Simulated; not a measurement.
# Molecular dynamics of random rock-salt alloy of NbC and TiC (64 atoms)

Wanted: a short trajectory of random rock-salt alloy of NbC and TiC (64 atoms) with its pair distributions.

Main program and level: unnamed code; Kohn-Sham DFT, PBE, PAW (set soft_2), plane waves.

## (1) Set-up

The cell holds 64 atoms: 28 Nb, 32 C and 4 Ti. Cell: a = 8.905 Å, b = 8.905 Å, c = 8.905 Å, α = 90.0°, β = 90.0°, γ = 90.0°. It derives from NbC (rock-salt) and TiC, repeated 2×2×2. Rock-salt NbC, 2 x 2 x 2 conventional cells, 4 of 32 Nb sites given to Ti at random (x = 0.125), lattice by Vegard's rule (a = 4.452 Å); not relaxed, displaced by a Gaussian of 0.02 Å.

What the set-up can't give: The host structure and its lattice constant were typed by rule, without a check against the phase diagram.

## (2) Dynamics started at 300 K

A Nosé–Hoover thermostat steers the temperature while disturbing the dynamics little. The time step is 1.0 fs.

The input, input.yaml:

```yaml
crystal:
  lattice:
    - [8.9046, 0.0, 0.0]
    - [0.0, 8.9046, 0.0]
    - [0.0, 0.0, 8.9046]
  atoms:
    - { symbol: Nb, position: [0.00198, 0.99925, 0.00134] }
    - { symbol: C, position: [0.25229, 0.00282, 0.99901] }
    - { symbol: Nb, position: [0.99948, 0.25151, 0.2509] }
    - { symbol: C, position: [0.25245, 0.25114, 0.25299] }
    - { symbol: Nb, position: [0.24845, 0.00358, 0.24898] }
    - { symbol: C, position: [0.00265, 0.00274, 0.24679] }
    - { symbol: Nb, position: [0.24733, 0.25407, 0.99805] }
    - { symbol: C, position: [0.00019, 0.25344, 0.99864] }
    - { symbol: Nb, position: [0.99907, 0.99993, 0.49986] }
    - { symbol: C, position: [0.25241, 0.00216, 0.49774] }
    - { symbol: Nb, position: [0.99944, 0.25377, 0.75141] }
    - { symbol: C, position: [0.25122, 0.25202, 0.75188] }
    - { symbol: Nb, position: [0.25187, 0.99711, 0.75044] }
    - { symbol: C, position: [0.99955, 0.0044, 0.74921] }
    - { symbol: Nb, position: [0.2513, 0.25076, 0.4971] }
    - { symbol: C, position: [0.99953, 0.24408, 0.49992] }
    - { symbol: Nb, position: [0.00306, 0.50025, 0.99636] }
    - { symbol: C, position: [0.25132, 0.49902, 0.99669] }
    - { symbol: Nb, position: [0.99527, 0.75288, 0.24905] }
    - { symbol: C, position: [0.24919, 0.74922, 0.25141] }
    - { symbol: Nb, position: [0.25227, 0.5018, 0.24901] }
    - { symbol: C, position: [0.00186, 0.50384, 0.25167] }
    - { symbol: Nb, position: [0.25087, 0.7517, 0.99922] }
    - { symbol: C, position: [0.00199, 0.74947, 0.99929] }
    - { symbol: Nb, position: [0.00413, 0.49872, 0.50005] }
    - { symbol: C, position: [0.24574, 0.4991, 0.499] }
    - { symbol: Ti, position: [0.0039, 0.75314, 0.74732] }
    - { symbol: C, position: [0.24863, 0.75022, 0.74831] }
    - { symbol: Nb, position: [0.24833, 0.50049, 0.74831] }
    - { symbol: C, position: [0.00459, 0.50142, 0.74448] }
    - { symbol: Nb, position: [0.25009, 0.75053, 0.50081] }
    - { symbol: C, position: [0.99637, 0.75155, 0.5004] }
    - { symbol: Nb, position: [0.50316, 0.99722, 0.99971] }
    - { symbol: C, position: [0.7508, 0.99706, 0.99745] }
    - { symbol: Nb, position: [0.50091, 0.24542, 0.2496] }
    - { symbol: C, position: [0.74713, 0.24815, 0.25008] }
    - { symbol: Nb, position: [0.74716, 0.00106, 0.24907] }
    - { symbol: C, position: [0.49754, 0.00291, 0.24783] }
    - { symbol: Nb, position: [0.75156, 0.24957, 0.99909] }
    - { symbol: C, position: [0.49924, 0.24518, 0.00159] }
    - { symbol: Nb, position: [0.4997, 0.00135, 0.49724] }
    - { symbol: C, position: [0.74893, 0.00268, 0.50029] }
    - { symbol: Nb, position: [0.49857, 0.25024, 0.74978] }
    - { symbol: C, position: [0.74458, 0.25145, 0.75066] }
    - { symbol: Nb, position: [0.75159, 0.00069, 0.74798] }
    - { symbol: C, position: [0.50091, 0.99732, 0.75152] }
    - { symbol: Nb, position: [0.74943, 0.24702, 0.50072] }
    - { symbol: C, position: [0.49981, 0.25283, 0.49833] }
    - { symbol: Nb, position: [0.50255, 0.50026, 0.00275] }
    - { symbol: C, position: [0.74799, 0.50166, 0.00037] }
    - { symbol: Ti, position: [0.50014, 0.7481, 0.2502] }
    - { symbol: C, position: [0.75039, 0.75163, 0.25293] }
    - { symbol: Nb, position: [0.75193, 0.4992, 0.25096] }
    - { symbol: C, position: [0.5039, 0.49551, 0.24803] }
    - { symbol: Nb, position: [0.75154, 0.74902, 0.00249] }
    - { symbol: C, position: [0.49748, 0.74643, 0.00219] }
    - { symbol: Nb, position: [0.49883, 0.50006, 0.49944] }
    - { symbol: C, position: [0.74935, 0.50038, 0.50417] }
    - { symbol: Ti, position: [0.49673, 0.74878, 0.75087] }
    - { symbol: C, position: [0.75343, 0.74983, 0.75155] }
    - { symbol: Ti, position: [0.75097, 0.49885, 0.75093] }
    - { symbol: C, position: [0.50068, 0.50038, 0.749] }
    - { symbol: Nb, position: [0.74997, 0.75788, 0.49975] }
    - { symbol: C, position: [0.50022, 0.74925, 0.50376] }
kpoints:
  mp_grid: { grid: [1, 1, 1] }
hamiltonian:
  xc: pbe
scf:
  occupations: { method: fermi_dirac, width: 0.025 }
output:
  forces: true
md:
  timestep: 1.0
  n_steps: 54
  ensemble: nvt_nose_hoover
  temperature: 300
  initial_velocities: maxwell_boltzmann
  seed: 9058
```

Started as:

```bash
$ dft run input.yaml --threads 8 --pin off --max-ram 15872MiB --backend cpu --events-out ev --progress --plain --runs-dir out
```

Numbers of over 12 decimals in the logs are rounded to 6 here.

The log of the run:

```text
Warning: md: disabling space-group detection — thermal motion breaks the input geometry's symmetry, so no spatial operation reduces the k-mesh or symmetrises the density; time reversal is kept, so that k and −k are solved as one point where they differ and the mesh holds both, and exact exchange and, on two spinor components, a DFT+U term hold to it where the run has them: [...]
Engine: dft, aarch64-unknown-linux-gnu
Pseudopotentials: kind: paw
Pseudopotential: Nb, paw, valence charge 13, recommended cutoff 420 eV (normal), Nb.paw
Pseudopotential: C, paw, valence charge 4, recommended cutoff 420 eV (normal), C.paw
Pseudopotential: Ti, paw, valence charge 12, recommended cutoff 420 eV (normal), Ti.paw
Functional definition: PBE
  parameter kappa = 0.804
  parameter beta = 0.066725
  exchange = pbe_x(kappa = kappa, mu = beta*pi^2/3)
  correlation = pbe_c(beta = beta)
Crystal: 64 atoms, lattice volume = 706.063 Å³
Basis set: ecut = 420 eV, 13805 PW (Γ), exchange–correlation on 120×120×120 points (8 copies of the dense FFT grid, shifted against one another)
Bands: 334, of which v1, the nominal top of the filled ones, is band 270 counted from 1 (269 counted from 0)
Symmetry: 1 space group operations
k-points: 1
Non-local potential: Nb, projectors of the file, l = 0: 3, l = 1: 2, l = 2: 2, l = 3: 1
Non-local potential: C, projectors of the file, l = 0: 2, l = 1: 2, l = 2: 1
Non-local potential: Ti, projectors of the file, l = 0: 3, l = 1: 2, l = 2: 3, l = 3: 1
PAW form: soft (Blöchl's): semilocal exchange-correlation on the pseudo side does not see the compensation charge
PAW one-centre angular grid: Nb, 590 points (default); XC on 64 Gauss nodes
PAW one-centre angular grid: C, 110 points (default); XC on 64 Gauss nodes
PAW one-centre angular grid: Ti, 590 points (default); XC on 64 Gauss nodes
Initial density: superposition of atomic densities (neutral atoms: chi_scale 0, normalization atom), corrected by the library's trained network
Initial wavefunctions: pseudopotential atomic-orbital guess
Functional: x = pbe(κ = 0.804, μ = 0.219515), c = pbe(β = 0.066725)
SCF iter   1: F=—  HF=-145525.854548 eV  |F-HF|=—  |Δ(HF+E_count)|=         —  Δρ=1.34e-2  dr2=1.92e0  ethr=1.77e-3  ⟨swp⟩=5.0  Hψ=1177  notcnv=0  defer=17
preconditioner: auto → Resta (q_TF=auto, 2.609 Å⁻¹)  ε∞=11.0  [insulator: Δε(μ)=0.340 eV  Ē_g=7.437 eV  σ=0.025 eV  W_gap=1.00  n_scr=202 (ndim 8)  ℏωp=23.6 eV  f_vac=0.000  D(μ)=0.31/eV (n_scr^D=0)  ε∞_Penn≈11.0]
SCF iter   2: F=—  HF=-145525.469646 eV  |F-HF|=—  |Δ(HF+E_count)|=   3.85e-1  Δρ=5.41e-3  dr2=2.94e-1  ethr=3.56e-4  ⟨swp⟩=2.0  Hψ=509  notcnv=0  defer=34
SCF iter   3: F=—  HF=-145525.401879 eV  |F-HF|=—  |Δ(HF+E_count)|=   6.78e-2  Δρ=1.21e-3  dr2=7.51e-3  ethr=5.44e-5  ⟨swp⟩=2.0  Hψ=459  notcnv=0  defer=34
SCF iter   4: F=—  HF=-145525.400898 eV  |F-HF|=—  |Δ(HF+E_count)|=   9.80e-4  Δρ=1.27e-4  dr2=1.01e-4  ethr=1.39e-6  ⟨swp⟩=2.0  Hψ=442  notcnv=0  defer=34
SCF iter   5: F=—  HF=-145525.400941 eV  |F-HF|=—  |Δ(HF+E_count)|=   4.25e-5  Δρ=3.22e-5  dr2=5.16e-6  ethr=1.87e-8  ⟨swp⟩=2.0  Hψ=538  notcnv=0  defer=34
SCF iter   6: F=—  HF=-145525.403444 eV  |F-HF|=—  |Δ(HF+E_count)|=   2.50e-3  Δρ=1.02e-5  dr2=3.50e-7  ethr=9.55e-10  ⟨swp⟩=2.0  Hψ=604  notcnv=0  defer=34
SCF iter   7: F=-145525.403444 eV  HF=-145525.403444 eV  |F-HF|=6.34e-9  |Δ(HF+E_count)|=   1.63e-7  Δρ=1.84e-6  dr2=1.78e-8  ethr=1.19e-11  ⟨swp⟩=4.0  Hψ=972  notcnv=0
SCF 1 converged in 7 iterations: F = -145525.403444 eV  dr2 = 1.78e-8
  greatest PAW one-centre occupation: 0.999 electrons in one spin orbital (limit 2), on the Ti atom at site 60 (counted from 0), in its partial waves of l = 0
md step     0: t =     0.00 fs  T =   300.0 K  F+E_penalty+E_count = -145525.40344400 eV  E_kin = 2.443014 eV  conserved = -145522.96043002 eV  (7 SCF iters)
[...]
md step     1: t =     1.00 fs  T =   299.1 K  F+E_penalty+E_count = -145525.39648215 eV  E_kin = 2.436063 eV  conserved = -145522.96041883 eV  (6 SCF iters)
[...]
md step     2: t =     2.00 fs  T =   295.8 K  F+E_penalty+E_count = -145525.36938950 eV  E_kin = 2.409045 eV  conserved = -145522.96034639 eV  (6 SCF iters)
md step     3: t =     3.00 fs  T =   290.2 K  F+E_penalty+E_count = -145525.32328573 eV  E_kin = 2.363079 eV  conserved = -145522.96021762 eV  (6 SCF iters)
md step     4: t =     4.00 fs  T =   282.5 K  F+E_penalty+E_count = -145525.26018905 eV  E_kin = 2.300185 eV  conserved = -145522.96003993 eV  (6 SCF iters)
md step     5: t =     5.00 fs  T =   273.0 K  F+E_penalty+E_count = -145525.18289841 eV  E_kin = 2.223161 eV  conserved = -145522.95982351 eV  (3 SCF iters)
md step     6: t =     6.00 fs  T =   262.2 K  F+E_penalty+E_count = -145525.09483398 eV  E_kin = 2.135427 eV  conserved = -145522.95958123 eV  (3 SCF iters)
md step     7: t =     7.00 fs  T =   250.6 K  F+E_penalty+E_count = -145524.99984634 eV  E_kin = 2.040832 eV  conserved = -145522.95932541 eV  (3 SCF iters)
md step     8: t =     8.00 fs  T =   238.7 K  F+E_penalty+E_count = -145524.90200795 eV  E_kin = 1.943447 eV  conserved = -145522.95906863 eV  (2 SCF iters)
md step     9: t =     9.00 fs  T =   226.9 K  F+E_penalty+E_count = -145524.80539939 eV  E_kin = 1.847347 eV  conserved = -145522.95882463 eV  (3 SCF iters)
md step    10: t =    10.00 fs  T =   215.7 K  F+E_penalty+E_count = -145524.71390312 eV  E_kin = 1.756409 eV  conserved = -145522.95860524 eV  (6 SCF iters)
md step    11: t =    11.00 fs  T =   205.6 K  F+E_penalty+E_count = -145524.63101516 eV  E_kin = 1.674126 eV  conserved = -145522.95842044 eV  (3 SCF iters)
md step    12: t =    12.00 fs  T =   196.9 K  F+E_penalty+E_count = -145524.55968459 eV  E_kin = 1.603440 eV  conserved = -145522.95827956 eV  (2 SCF iters)
md step    13: t =    13.00 fs  T =   189.9 K  F+E_penalty+E_count = -145524.50218726 eV  E_kin = 1.546629 eV  conserved = -145522.95818685 eV  (3 SCF iters)
md step    14: t =    14.00 fs  T =   184.8 K  F+E_penalty+E_count = -145524.46003776 eV  E_kin = 1.505210 eV  conserved = -145522.95814405 eV  (2 SCF iters)
md step    15: t =    15.00 fs  T =   181.7 K  F+E_penalty+E_count = -145524.43394292 eV  E_kin = 1.479895 eV  conserved = -145522.95815243 eV  (3 SCF iters)
md step    16: t =    16.00 fs  T =   180.6 K  F+E_penalty+E_count = -145524.42379637 eV  E_kin = 1.470588 eV  conserved = -145522.95820908 eV  (2 SCF iters)
md step    17: t =    17.00 fs  T =   181.3 K  F+E_penalty+E_count = -145524.42871253 eV  E_kin = 1.476418 eV  conserved = -145522.95830982 eV  (2 SCF iters)
md step    18: t =    18.00 fs  T =   183.7 K  F+E_penalty+E_count = -145524.44709807 eV  E_kin = 1.495807 eV  conserved = -145522.95844846 eV  (3 SCF iters)
md step    19: t =    19.00 fs  T =   187.5 K  F+E_penalty+E_count = -145524.47675538 eV  E_kin = 1.526576 eV  conserved = -145522.95861652 eV  (2 SCF iters)
md step    20: t =    20.00 fs  T =   192.3 K  F+E_penalty+E_count = -145524.51501411 eV  E_kin = 1.566076 eV  conserved = -145522.95880439 eV  (6 SCF iters)
md step    21: t =    21.00 fs  T =   197.9 K  F+E_penalty+E_count = -145524.55888252 eV  E_kin = 1.611331 eV  conserved = -145522.95900202 eV  (3 SCF iters)
md step    22: t =    22.00 fs  T =   203.7 K  F+E_penalty+E_count = -145524.60521274 eV  E_kin = 1.659209 eV  conserved = -145522.95919970 eV  (2 SCF iters)
md step    23: t =    23.00 fs  T =   209.6 K  F+E_penalty+E_count = -145524.65087024 eV  E_kin = 1.706588 eV  conserved = -145522.95938601 eV  (3 SCF iters)
[...]
md step    47: t =    47.00 fs  T =   171.9 K  F+E_penalty+E_count = -145524.27157184 eV  E_kin = 1.400182 eV  conserved = -145522.95878324 eV  (3 SCF iters)
md step    48: t =    48.00 fs  T =   175.0 K  F+E_penalty+E_count = -145524.29238957 eV  E_kin = 1.425046 eV  conserved = -145522.95884965 eV  (2 SCF iters)
md step    49: t =    49.00 fs  T =   178.6 K  F+E_penalty+E_count = -145524.31766694 eV  E_kin = 1.454562 eV  conserved = -145522.95892114 eV  (2 SCF iters)
md step    50: t =    50.00 fs  T =   182.7 K  F+E_penalty+E_count = -145524.34622730 eV  E_kin = 1.487570 eV  conserved = -145522.95899362 eV  (6 SCF iters)
md step    51: t =    51.00 fs  T =   187.0 K  F+E_penalty+E_count = -145524.37687271 eV  E_kin = 1.522884 eV  conserved = -145522.95906375 eV  (3 SCF iters)
md step    52: t =    52.00 fs  T =   191.5 K  F+E_penalty+E_count = -145524.40843842 eV  E_kin = 1.559345 eV  conserved = -145522.95912902 eV  (3 SCF iters)
md step    53: t =    53.00 fs  T =   196.0 K  F+E_penalty+E_count = -145524.43984304 eV  E_kin = 1.595877 eV  conserved = -145522.95918636 eV  (2 SCF iters)
[...]
md step    54: t =    54.00 fs  T =   200.3 K  F+E_penalty+E_count = -145524.47013256 eV  E_kin = 1.631523 eV  conserved = -145522.95923299 eV  (6 SCF iters)
NSCF: frozen V_eff on 1 k-points
the band table was solved once a step of the walk had ended and its energy, with any forces and stress, was formed, with the checks that follow a solve (1058 applications of the Hamiltonian). They found nothing against the state; the energy, forces and stress were not computed again (output.eigenvalues in the input reference)
SCF converged after 6 iterations
Free energy (F): -145524.470133 eV
Harris-Foulkes:  -145524.470133 eV  (|F-HF|=6.69e-10)
Internal energy: -145524.468068 eV  (E = F + TS)
E sigma→0 (E₀):  -145524.469100 eV
Entropy (-TS):   -0.002065 eV (-0.032 meV/atom)
Fermi energy:    18.935766 eV
--- Per-component energies (eV) ---
  E_band       = -1382.294632
  E_kinetic    = 15043.523589
  E_local      = -22856.040897  (includes V_loc(G=0)·N_el)
  E_nonlocal   = 4139.429306
  E_hartree    = 7287.419893
  E_xc         = -6900.218301
  E_vxc        = -8434.264049  (∫ρ·V_xc dr)
  E_paw        = -93377.593441  (= ΣΔE_a)
  E_vpaw       = -3849.782990  (= ΣTr[D̂ρ^β])
  E_aug_tail   = 0.000858  (compensation charges beyond the density's cutoff)
  E_ewald      = -48860.989075
  E_smearing   = -0.002065  (= −TS)
  E_closure    = 0.000000  (closes the sum)
  Σ components = -145524.470133   (vs F -145524.470133, Δ=0.00e0)
--- Forces (eV/Å), atoms counted from 1 ---
  atom   1  Nb    -0.24936066    -0.04408720     0.83125408
  atom   2  C      0.18986551    -0.69380126     0.17738613
  atom   3  Nb     0.06280831    -0.22466869    -0.35842231
  atom   4  C     -0.50983792     0.13381492     0.14572039
  atom   5  Nb    -0.65578316     0.89063153    -0.75171067
  atom   6  C     -0.16340200    -0.12893097     0.14544230
  atom   7  Nb    -0.65020272     0.76568554     0.66567335
  atom   8  C      0.09600139    -0.29308521    -0.47743162
  atom   9  Nb    -0.36343086    -0.30669035    -0.00003029
  atom  10  C      0.54174359    -0.05440203    -0.15083252
  atom  11  Nb     0.07403416     0.90882481     0.09923976
  atom  12  C     -0.01876727    -0.24826000    -0.26295144
  atom  13  Nb    -0.18400604    -0.39711576    -0.76348950
  atom  14  C     -0.38553843    -0.89888924    -0.04239164
[...]
atom  63  Nb     0.49632983     1.47271626     0.16922808
  atom  64  C     -0.09687468     0.53045476     0.25578945
  max |Σ_I F_I| component: 1.64e-5 eV/Å
--- Band table (eV) ---
  k-point 0: bands = ["-38.9854", "-38.9735", "-38.9566", "-38.8772", [... 318 levels ...], "20.8577", "20.9497", "20.9917", "21.0246", "21.0578", "21.1171", "21.1373", "21.1556", "21.1793", "21.2021", "21.2072", "21.2310"]
--- MD trajectory: 54 steps, t = 0.0 → 54.0 fs ---
  final state: T = 200.3 K   F+E_penalty+E_count = -145524.47013256 eV   E_kin = 1.631523 eV
  conserved energy: peak-to-peak 2.286e-3 eV (3.572e-5 eV/atom) over 54.0 fs
```

The job ended after 96 s (8 threads of Arm Neoverse V2, shared host; peak memory 1.1 GiB).

Reading the cycles: dr2 is the Hartree energy of the density residual (eV), the measure of convergence; HF is the Harris–Foulkes estimate of the energy, which meets the free energy F at convergence.

The program notes that it switched symmetry off.

Rows from the run:

| time (fs) | T (K) | potential (meV/atom) | conserved (meV/atom) |
| --- | --- | --- | --- |
| 0.0 | 300 | 0.0 | 0.00 |
| 4.0 | 282 | 2.2 | 0.01 |
| 7.0 | 251 | 6.3 | 0.02 |
| 11.0 | 206 | 12.1 | 0.03 |
| 14.0 | 185 | 14.7 | 0.04 |
| 18.0 | 184 | 14.9 | 0.03 |
| 22.0 | 204 | 12.5 | 0.02 |
| 25.0 | 220 | 10.5 | 0.01 |
| 29.0 | 226 | 9.8 | 0.01 |
| 32.0 | 218 | 11.1 | 0.01 |
| 36.0 | 196 | 14.1 | 0.02 |
| 40.0 | 175 | 16.9 | 0.03 |
| 43.0 | 168 | 18.0 | 0.03 |
| 47.0 | 172 | 17.7 | 0.03 |
| 50.0 | 183 | 16.5 | 0.02 |
| 54.0 | 200 | 14.6 | 0.02 |

Mean square displacement from the first frame to the last: Nb 0.011 Å², C 0.0035 Å², Ti 0.020 Å².

The mean square displacement by time lag:

```
time lag (fs)   C (Å²)  Nb (Å²)  Ti (Å²)
          1.0   3.8e-5   6.3e-6   1.7e-5
          2.0   1.5e-4   2.5e-5   6.8e-5
          3.0   3.3e-4   5.6e-5   1.5e-4
          4.0   5.8e-4   9.9e-5   2.7e-4
          5.0   9.0e-4   1.5e-4   4.2e-4
          6.0  0.00128   2.2e-4   6.0e-4
          7.0  0.00171   3.0e-4   8.1e-4
          8.0  0.00219   3.9e-4  0.00104
          9.0  0.00271   4.8e-4  0.00131
         10.0  0.00327   5.9e-4  0.00161
         11.0  0.00386   7.1e-4  0.00193
         12.0  0.00447   8.4e-4  0.00228
         14.0  0.00574  0.00113  0.00305
         15.0  0.00638  0.00128  0.00348
         16.0  0.00703  0.00145  0.00392
         17.0  0.00766  0.00162  0.00438
         18.0  0.00829  0.00180  0.00487
         19.0  0.00889  0.00199  0.00537
         20.0  0.00947  0.00219  0.00588
         21.0   0.0100  0.00239  0.00642
         22.0   0.0105  0.00260  0.00696
         23.0   0.0110  0.00282  0.00752
         24.0   0.0115  0.00305  0.00808
         25.0   0.0118  0.00328  0.00866
         27.0   0.0125  0.00375  0.00982
```

Over the second half of 54 fs the temperature averages 192 K, falling from about 222 to 187 K (means over the first and last quarter of that half). The conserved energy stays within 0.036 meV/atom, peak to peak. From first frame to last Ti has the largest mean square displacement, 0.020 Å² at the end; the farthest move is 0.22 Å. The mean temperature of 192 K lies well off the 300 K of the input, so the thermostat hasn't yet brought the run to equilibrium. The run spans 0.05 ps, too short for its means to be equilibrium values.

[end of part 1 of 2]

[Logs are printed without paths, hosts, clocks, repeated set-up lines and the standing remarks that a program may print on its own settings, such as how far it seeks lower states.]

[Hosts, paths, dates, database ids (printed as entryN), source tags and the programs' standing remarks are cut or masked in the printed files.]
